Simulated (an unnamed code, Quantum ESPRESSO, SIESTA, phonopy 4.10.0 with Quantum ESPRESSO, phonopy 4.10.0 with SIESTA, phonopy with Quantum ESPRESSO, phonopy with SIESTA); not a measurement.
**Rb2Pt (P6/mmm): zone-centre modes from displaced atoms**

Aim: the zone-centre modes of Rb2Pt (P6/mmm) from the forces on displaced atoms, in more than one program.

Calculated with Quantum ESPRESSO 7.5; DFT PBE, scalar-relativistic, plane waves, SSSP efficiency pseudopotentials (first level).

This is a report of a sequence of runs, with most program output left out.

The structure was built from a prototype and need not be the compound's stable phase.

**1. Set-up**

It takes space group P6/mmm (No. 191, hexagonal). The conventional cell has a = 5.879 Å, b = 5.879 Å, c = 3.793 Å, α = 90.00°, β = 90.00°, γ = 120.00°. Nearest to Rb lie 5 Rb at 3.39 to 3.79 Å and 6 Pt at 3.89 Å. Nearest to Pt lie 2 Pt at 3.79 Å and 12 Rb at 3.89 Å. Farther neighbours are not listed.

**2. A first look**

A cheap run with smearing and empty bands tells whether the crystal has a gap, which sets the smearing width and the k meshes later on.

This step: DFT PBE, scalar-relativistic, plane waves, PAW; PAW set soft_1 (unnamed code).

Contents of input.yaml:

```yaml
crystal:
  lattice:
    - [5.87903, 0.0, 0.0]
    - [-2.93951, 5.09139, 0.0]
    - [0.0, 0.0, 3.7931]
  atoms:
    - { symbol: Rb, position: [0.3333333333, 0.6666666667, 0.5] }
    - { symbol: Rb, position: [0.6666666667, 0.3333333333, 0.5] }
    - { symbol: Pt, position: [0.0, 0.0, 0.0] }
kpoints:
  mp_grid: { grid: [6, 6, 6] }
hamiltonian:
  xc: pbe
  pseudopotentials: { kind: paw, paw: { folder: soft_1 } }
scf:
  occupations: { method: gaussian, width: 0.1 }
output:
  forces: true
  stress: true
  eigenvalues: true
```

Run with:

```
> dft run input.yaml --threads 4 --pin off --max-ram 9216MiB --backend cpu --events-out ev --progress --plain --runs-dir out
```

Elapsed: 1.3 s, on 4 threads of Arm Neoverse V1, shared host; peak memory 0.4 GiB; 4.7 s of CPU time.

Numbers from this step:

- pressure: -1.746 GPa
- volume per atom: 37.85 Å³
- gap on the k-mesh: 0 eV

No gap opens on this mesh, so smearing is kept; the start stands at -1.7 GPa.

**3. Relaxing the cell, Quantum ESPRESSO PBE**

A level has its own equilibrium cell, which is sought here; levels that aren't relaxed below take the first one's cell. Plane waves with SSSP efficiency potentials: the basis doesn't move with the atoms and converges with the cutoff.

This step: DFT PBE, scalar-relativistic, plane waves, SSSP efficiency pseudopotentials (Quantum ESPRESSO 7.5).

Contents of relax.py:

```python
import os
import numpy as np
from ase.io import read, write
from ase.calculators.espresso import Espresso, EspressoProfile
from ase.constraints import FixSymmetry
from ase.optimize import BFGS
from ase.filters import FrechetCellFilter

def calculator(label):
    return Espresso(profile=EspressoProfile(command='mpirun -n 4 pw.x -nk 4', pseudo_dir=os.path.abspath('pseudo')), directory=label,
                    pseudopotentials={'Rb': 'Rb.upf', 'Pt': 'Pt.upf'}, kpts=(9, 9, 12),
                    input_data=dict(ecutwfc=61.0, ecutrho=488.0, occupations='smearing', smearing='fd', degauss=0.00735, conv_thr=1e-10,
                                    mixing_beta=0.7, electron_maxstep=200, tprnfor=True, tstress=True, disk_io='none'))

atoms = read('POSCAR')
atoms.set_constraint(FixSymmetry(atoms, symprec=1e-3))
atoms.calc = calculator('relax')
opt = BFGS(FrechetCellFilter(atoms), trajectory='relax.traj')
if not opt.run(fmax=0.002, steps=80):
    raise RuntimeError('relaxation not converged')
print('cell', atoms.cell.cellpar().round(4), 'volume per atom', round(atoms.get_volume() / len(atoms), 4))
```

Contents of POSCAR:

```
Rb Pt
 1.0000000000000000
     5.8790300000000002    0.0000000000000000    0.0000000000000000
    -2.9395099999999998    5.0913899999999996    0.0000000000000000
     0.0000000000000000    0.0000000000000000    3.7930999999999999
 Rb  Pt 
   2   1
Direct
  0.3333333333000000  0.6666666667000001  0.5000000000000000
  0.6666666667000000  0.3333333333000000  0.5000000000000000
  0.0000000000000000  0.0000000000000000  0.0000000000000000
```

Run with:

```
> python relax.py
```

Step by step:

```csv
step,energy less that of the first step (eV),volume (Å³)
1,0.0000,113.54
2,-0.0081,112.84
3,-0.0844,96.88
4,-0.0911,100.24
5,-0.0911,99.70
6,-0.0911,99.60
7,-0.0913,99.06
8,-0.0915,98.49
9,-0.0920,97.91
10,-0.0924,97.94
11,-0.0926,98.24
12,-0.0926,98.33
```

```csv
"conventional cell, symmetrised",before,after,change
a (Å),5.879,5.609,-4.6 %
b (Å),5.879,5.609,-4.6 %
c (Å),3.793,3.608,-4.9 %
volume (Å³/atom),37.85,32.78,-13.4 %
```

The relaxed structure:

```
Rb Pt
1.0
     5.60935    0.00000    0.00000
    -2.80467    4.85784    0.00000
     0.00000    0.00000    3.60845
Rb Pt
2 1
Direct
  0.33333 0.66667 0.50000
  0.66667 0.33333 0.50000
  0.00000 0.00000 0.00000
```

Numbers from this step:

- volume per atom: 32.78 Å³

The cutoff is raised for this step, since the stress converges more slowly than the forces and a low one would shrink the cell.

**4. Forces on displaced atoms, Quantum ESPRESSO PBE (own cell)**

At the zone centre all cells move alike, so single atoms of the unit cell are moved, by 0.02 Å along the few directions that symmetry leaves unlike.

Contents of forces.py:

```python
import os
import numpy as np
from ase.io import read, write
from ase.calculators.espresso import Espresso, EspressoProfile
from glob import glob

def calculator(label):
    return Espresso(profile=EspressoProfile(command='mpirun -n 4 pw.x -nk 4', pseudo_dir=os.path.abspath('pseudo')), directory=label,
                    pseudopotentials={'Rb': 'Rb.upf', 'Pt': 'Pt.upf'}, kpts=(9, 9, 12),
                    input_data=dict(ecutwfc=45.0, ecutrho=360.0, occupations='smearing', smearing='fd', degauss=0.00735, conv_thr=1e-10,
                                    mixing_beta=0.7, electron_maxstep=200, tprnfor=True, tstress=False, disk_io='none'))

forces = []
for name in sorted(glob('POSCAR-*')):
    atoms = read(name, format='vasp')
    atoms.calc = calculator(name.replace('POSCAR', 'disp'))
    forces.append(atoms.get_forces())
    print(name, 'energy', round(atoms.get_potential_energy(), 6), 'eV  largest force', round(float(abs(forces[-1]).max()), 5), 'eV/A', flush=True)
np.save('forces.npy', np.array(forces))
```

Contents of POSCAR:

```
Rb Pt
 1.0000000000000000
     5.6093463032191648    0.0000000000000000    0.0000000000000000
    -2.8046731266095812    4.8578364116458808    0.0000000000000000
     0.0000000000000000    0.0000000000000000    3.6084539000000002
 Rb  Pt 
   2   1
Direct
  0.3333333333333334  0.6666666666666666  0.5000000000000000
  0.6666666666666667  0.3333333333333333  0.5000000000000000
  0.0000000000000000  0.0000000000000000  0.0000000000000000
```

Contents of displace.py:

```python
import phonopy
from phonopy.interface.calculator import read_crystal_structure, write_supercells_with_displacements

cell, info = read_crystal_structure('POSCAR', interface_mode='vasp')
ph = phonopy.Phonopy(cell, supercell_matrix=[1, 1, 1], primitive_matrix='P')
ph.generate_displacements(distance=0.02)
write_supercells_with_displacements('vasp', ph.supercell, ph.supercells_with_displacements)
ph.save('phonopy_disp.yaml')
print(len(ph.supercells_with_displacements), 'displaced supercells of', len(ph.supercell), 'atoms')
```

Run with:

```
> python displace.py
> python forces.py
```

The largest force components lie between 0.011 and 0.042 eV/Å. The forces are taken at 45 Ry, well under the cutoff of the relaxation, so they carry a larger basis error.

**5. Force constants by phonopy, Quantum ESPRESSO PBE (own cell)**

Forces over shifts give the constants, symmetry fills in the rest, and the drift of the forces is removed so that the acoustic modes vanish at Γ.

Contents of phonons.py:

```python
import numpy as np
import phonopy

ph = phonopy.load('phonopy_disp.yaml', produce_fc=False, is_nac=False)
f = np.load('forces.npy')
ph.forces = f - f.mean(axis=1, keepdims=True)
ph.produce_force_constants()
ph.symmetrize_force_constants()
ph.run_qpoints([[0, 0, 0]])
print('THz', np.round(ph.qpoints.frequencies[0], 3))
ph.set_irreps([0, 0, 0], degeneracy_tolerance=0.05)
ph.show_irreps()
```

Run with:

```
> python phonons.py
```

Worked out from the results:

```
highest optical zone-centre mode (no LO-TO term) : 122.0 cm⁻¹
lowest optical zone-centre mode                  : -41.08 cm⁻¹
```

No LO-TO term; unit eigenvectors of the mass-weighted matrix. The modes at Γ (shares of kinetic energy by element, %) (negative means imaginary):

```csv
mode,frequency (cm⁻¹),Rb %,Pt %
1,-41.1,100,0
2,0.0,47,53
3,0.0,47,53
4,0.0,47,53
5,44.3,53,47
6,44.3,53,47
7,44.6,53,47
8,122.0,100,0
9,122.0,100,0
```

Displacements in mode 1 (-41.1 cm⁻¹), the largest set to 1:
```
Rb1  0.00  0.00  1.00
Rb2  0.00  0.00 -1.00
Pt3  0.00  0.00  0.00
```

Displacements in mode 8 (122.0 cm⁻¹), the largest set to 1:
```
Rb1 -1.00  0.00  0.00
Rb2  1.00  0.00  0.00
Pt3  0.00  0.00  0.00
```

The lowest optical mode at Γ is imaginary, 41i cm⁻¹.

**6. Forces on displaced atoms, SIESTA PBE DZP**

Strictly confined atomic orbitals (DZP) keep the basis small; forces then carry an error of the basis and a ripple from the real-space grid.

This step: DFT PBE, numerical atomic orbitals (DZP), PseudoDojo norm-conserving pseudopotentials converted to PSML (SIESTA 5.4.2).

Contents of forces.py:

```python
import os
import numpy as np
from ase.io import read, write
from ase.units import Rydberg
from ase.calculators.siesta import Siesta
from ase.calculators.siesta.parameters import Species
from glob import glob

def calculator(label):
    return Siesta(label='siesta', directory=label, command='mpirun -n 4 siesta < PREFIX.fdf > PREFIX.out', xc='PBE', basis_set='DZP',
                  energy_shift=0.005 * Rydberg, mesh_cutoff=800 * Rydberg, spin='non-polarized', pseudo_path=os.path.abspath('pseudo'), symlink_pseudos=True,
                  species=[Species(symbol=e, basis_set='DZP', pseudopotential=e + '.psml') for e in ['Rb', 'Pt']],
                  fdf_arguments={'kgrid.MonkhorstPack': ['9 0 0 0.0', '0 9 0 0.0', '0 0 12 0.0'], 'SCF.DM.Tolerance': 1e-6, 'MaxSCFIterations': 200, 'SCF.MustConverge': True,
                                 'ElectronicTemperature': '0.1 eV', 'SCF.Mixer.Weight': 0.2, 'SCF.Mixer.History': 8, 'Diag.ParallelOverK': True,
                                 'Grid.CellSampling': ['0.5 0.5 0.0', '0.5 0.0 0.5', '0.0 0.5 0.5']})

forces = []
for name in sorted(glob('POSCAR-*')):
    atoms = read(name, format='vasp')
    atoms.calc = calculator(name.replace('POSCAR', 'disp'))
    forces.append(atoms.get_forces())
    print(name, 'energy', round(atoms.get_potential_energy(), 6), 'eV  largest force', round(float(abs(forces[-1]).max()), 5), 'eV/A', flush=True)
np.save('forces.npy', np.array(forces))
```

POSCAR is that of step 4.

displace.py is that of step 4.

Run with:

```
> python displace.py
> python forces.py
```

Worked out from the results:

```yaml
net_force_left_over_by_displaced_cell: 4.00e-5, 2.50e-4 eV/Å
```

The largest force components lie between 0.028 and 0.059 eV/Å.

**7. Force constants by phonopy, SIESTA PBE DZP**

phonons.py is that of step 5.

Run with:

```
> python phonons.py
```

Numbers from this step:

| Item | Value |
| --- | --- |
| highest optical zone-centre mode (no LO-TO term) | 140.7 cm⁻¹ |
| lowest optical zone-centre mode | -53.14 cm⁻¹ |

No LO-TO term; unit eigenvectors of the mass-weighted matrix. The modes at Γ (shares of kinetic energy by element, %) (negative means imaginary):

```csv
mode,frequency (cm⁻¹),Rb %,Pt %
1,-53.1,100,0
2,0.0,47,53
3,0.0,47,53
4,0.0,47,53
5,53.8,53,47
6,70.8,53,47
7,70.8,53,47
8,140.7,100,0
9,140.7,100,0
```

Displacements in mode 1 (-53.1 cm⁻¹), the largest set to 1:
```
Rb1  0.00  0.00 -1.00
Rb2  0.00  0.00  1.00
Pt3  0.00  0.00  0.00
```

Displacements in mode 5 (53.8 cm⁻¹), the largest set to 1:
```
Rb1  0.00  0.00 -1.00
Rb2  0.00  0.00 -1.00
Pt3  0.00  0.00  0.88
```

The highest optical mode goes from 122 cm⁻¹ in the first level to 141 cm⁻¹ in the same cell.

**8. The two compared: Quantum ESPRESSO PBE SSSP efficiency 45 (own cell) and SIESTA PBE DZP**

Modes are matched by rank at each shared wavevector, so modes of unlike symmetry can be paired where their order differs.

Numbers from this step:

```yaml
root_mean_square_difference: 19.67 cm⁻¹
largest_difference: 26.5 cm⁻¹
```

Mode numbers are those of the first run; the acoustic modes at Γ are left out. Frequencies side by side, by row:

```csv
q (reciprocal lattice),mode,Quantum ESPRESSO PBE SSSP efficiency 45 (own cell) (cm⁻¹),SIESTA PBE DZP (cm⁻¹)
0 0 0,1,-41.08,-53.14
0 0 0,5,44.26,53.75
0 0 0,6,44.26,70.76
0 0 0,7,44.57,70.76
0 0 0,8,122,140.7
0 0 0,9,122,140.7
```

The largest difference on the solved modes is 26.5 cm⁻¹, 22 % of the first level's highest frequency, between 44 and 71 cm⁻¹ as paired by rank.

**9. Displaced cells: too few iterations**

One setting is spoiled on purpose, to see what the program and the frequencies make of it.

This step: DFT PBE, scalar-relativistic, plane waves, SSSP efficiency pseudopotentials (Quantum ESPRESSO 7.5).

Contents of forces.py:

```python
import os
import numpy as np
from ase.io import read, write
from ase.calculators.espresso import Espresso, EspressoProfile
from glob import glob

def calculator(label):
    return Espresso(profile=EspressoProfile(command='mpirun -n 4 pw.x -nk 4', pseudo_dir=os.path.abspath('pseudo')), directory=label,
                    pseudopotentials={'Rb': 'Rb.upf', 'Pt': 'Pt.upf'}, kpts=(9, 9, 12),
                    input_data=dict(ecutwfc=45.0, ecutrho=360.0, occupations='smearing', smearing='fd', degauss=0.00735, conv_thr=1e-10,
                                    mixing_beta=0.7, electron_maxstep=4, tprnfor=True, tstress=False, disk_io='none'))

forces = []
for name in sorted(glob('POSCAR-*')):
    atoms = read(name, format='vasp')
    atoms.calc = calculator(name.replace('POSCAR', 'disp'))
    forces.append(atoms.get_forces())
    print(name, 'energy', round(atoms.get_potential_energy(), 6), 'eV  largest force', round(float(abs(forces[-1]).max()), 5), 'eV/A', flush=True)
np.save('forces.npy', np.array(forces))
```

POSCAR is that of step 6.

displace.py is that of step 6.

Run with:

```
> python displace.py
> python forces.py
```

The run stopped without converging: “AssertionError”.

The fault: too few iterations.

The loop was cut before its tolerance; more steps or better mixing are needed.

**10. All levels side by side**

Results are set side by side.

Optical modes at the zone centre, no LO-TO term. Levels:

```csv
level,volume (Å³/atom),highest (cm⁻¹),median (cm⁻¹),lowest optical (cm⁻¹),imaginary modes
Quantum ESPRESSO PBE SSSP efficiency 45 (own cell),32.78,122,44.4,-41.1,1
SIESTA PBE DZP,32.78,140.7,70.8,-53.1,1
```

The highest mode spans 122.0 to 140.7 cm⁻¹ over the rows.

**11. What came out**

```yaml
space_group_after_relaxation: P6/mmm
highest_and_lowest_optical_mode_quantum_espresso_pbe_sssp_efficiency_45_own_cell: 122 and -41 cm⁻¹
highest_and_lowest_optical_mode_siesta_pbe_dzp: 141 and -53 cm⁻¹
highest_optical_zone_centre_mode_no_lo_to_term_first_level: 122.0 cm⁻¹
```

**Reading.** With Quantum ESPRESSO PBE the optical modes of Rb2Pt at the zone centre run from 41i to 122 cm⁻¹, so the structure is a saddle point at this level. In the first level's cell, SIESTA PBE DZP misses Quantum ESPRESSO PBE SSSP efficiency 45 by 16 % of its highest frequency (root mean square). Imaginary modes count as negative numbers here; near zero a small change of the force constants moves a frequency far, so these shares overstate differences in soft modes and another measure could rank the levels otherwise. Where modes are paired by rank, a crossing of modes can hide larger changes than these shares show. Every level has imaginary modes at the zone centre, so this structure is a saddle point. These are harmonic frequencies at zero temperature: anharmonic shifts and linewidths and thermal expansion are left out. Spin-orbit coupling is left out, which can matter for the heavy elements here. In a metal the frequencies hang on the k mesh and the smearing, most of all near Kohn anomalies. The structure is a hypothetical one, built on a prototype. The electrons are smeared by 0.1 eV in the forces, which acts like an electron temperature; in a metal or semimetal, modes can move by several per cent with it and with the k mesh.

[Host names and launcher messages were left out of these logs when they were recorded.]

[Logs are printed without paths, hosts, clocks, repeated set-up lines and the standing remarks that a program may print on its own settings, such as how far it seeks lower states.]

[Hosts, paths, dates, database ids (printed as entryN), source tags and the programs' standing remarks are cut or masked in the printed files.]
